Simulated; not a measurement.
## SnPb (model cell, started as rocksalt type), mode at q = (0, -0.5, -0.5) of 25.4i cm⁻¹, pattern of space group no. 129: energy from the parent against largest atomic shift, fitted and tested on a withheld row

System: SnPb (model cell, started as rocksalt type), mode at q = (0, -0.5, -0.5) of 25.4i cm⁻¹, pattern of space group no. 129, 2 Pb and 2 Sn in the cell. Cell as run: a = 4.400, b = 4.400, c = 6.222 Å, angles 90.0, 90.0, 90.0°, 4 atoms. From the study “SnPb (model cell, started as rocksalt type): following an unstable mode”.

Method: DFT PBEsol, scalar-relativistic, plane waves, PAW; PAW set soft_1. Settings shared by all rows: cutoff 420 eV, Methfessel-Paxton occupations, smearing width 0.2 eV. Each path keeps the symmetry of its pattern, so a lower phase may lie along a pattern not tried. Spin-orbit coupling is left out, which can matter for the heavy elements here. A phonon run warned that its eigensolver left some bands unconverged in a pass. The starting cell was built on a prototype and not taken from a measurement, so the phase need not exist.

Computed values, one withheld:

```
largest atomic shift (Å)  energy from the parent (meV/atom)
                       0                               0.00
                    0.04                                  ?
                    0.08                              -1.12
                    0.14                              -3.52
                    0.22                              -8.62
                    0.32                             -17.34
                    0.45                             -29.27
                     0.6                             -36.38
```

Q: What energy from the parent should the row at largest atomic shift = 0.04 Å hold? Fit a suitable law to the other rows.

**Law.** Measured from the parent, where it is zero, the energy is expanded in even powers of the amplitude, as for a mode whose two signs are alike. In symbols, E = c2 u² + c4 u⁴ + c6 u⁶, with energy from the parent in meV/atom.

**Fit.** Least squares on 6 rows gives c2 = -188.661, c4 = 182.824 and c6 = 168.226.

```csv
largest atomic shift (Å),computed,fit,computed − fit
0.08,-1.12,-1.200,0.080
0.14,-3.52,-3.626,0.106
0.22,-8.62,-8.684,0.064
0.32,-17.34,-17.221,-0.119
0.45,-29.27,-29.310,0.040
0.6,-36.38,-36.375,-0.005
```

The quadratic term is negative, so the parent is unstable along this mode; the fit's minimum lies at u = 0.59 Å, 36.4 meV/atom down.

**Prediction.** At largest atomic shift = 0.04 Å the law predicts -0.301 meV/atom. The computed value is -0.27 meV/atom, 0.031 above the prediction. The row lies between zero, where the law vanishes, and the first fitted row, so this is an interpolation. The miss is smaller than the rms residual of the fit, 0.079.

Wall times in the study that this comes from, which may hold more runs than are used here (PBEsol, SnPb, cutoff 420 eV), all on 4 threads of Arm Neoverse V1, shared host:

| run | atoms | k-mesh | q-mesh | runs | wall time |
| --- | --- | --- | --- | --- | --- |
| SCF | 2 | 6×6×6 | – | 1 | 0.56 s |
| cell relaxation | 2 | 6×6×6 | – | 1 | 1.4 s |
| cell relaxation | 2 | 12×12×12 | – | 2 | 3.2 to 5.4 s each |
| DFPT phonons | 2 | 12×12×12 | – | 1 | 14 s |
| DFPT phonons | 2 | 12×12×12 | 4×4×4 | 1 | 6.9 min |
| SCF | 4 | 10×10×8 | – | 8 | 6.6 to 7.1 s each |

[Logs are printed without paths, hosts, clocks, repeated set-up lines and the standing remarks that a program may print on its own settings, such as how far it seeks lower states.]

[Hosts, paths, dates, database ids (printed as entryN), source tags and the programs' standing remarks are cut or masked in the printed files.]
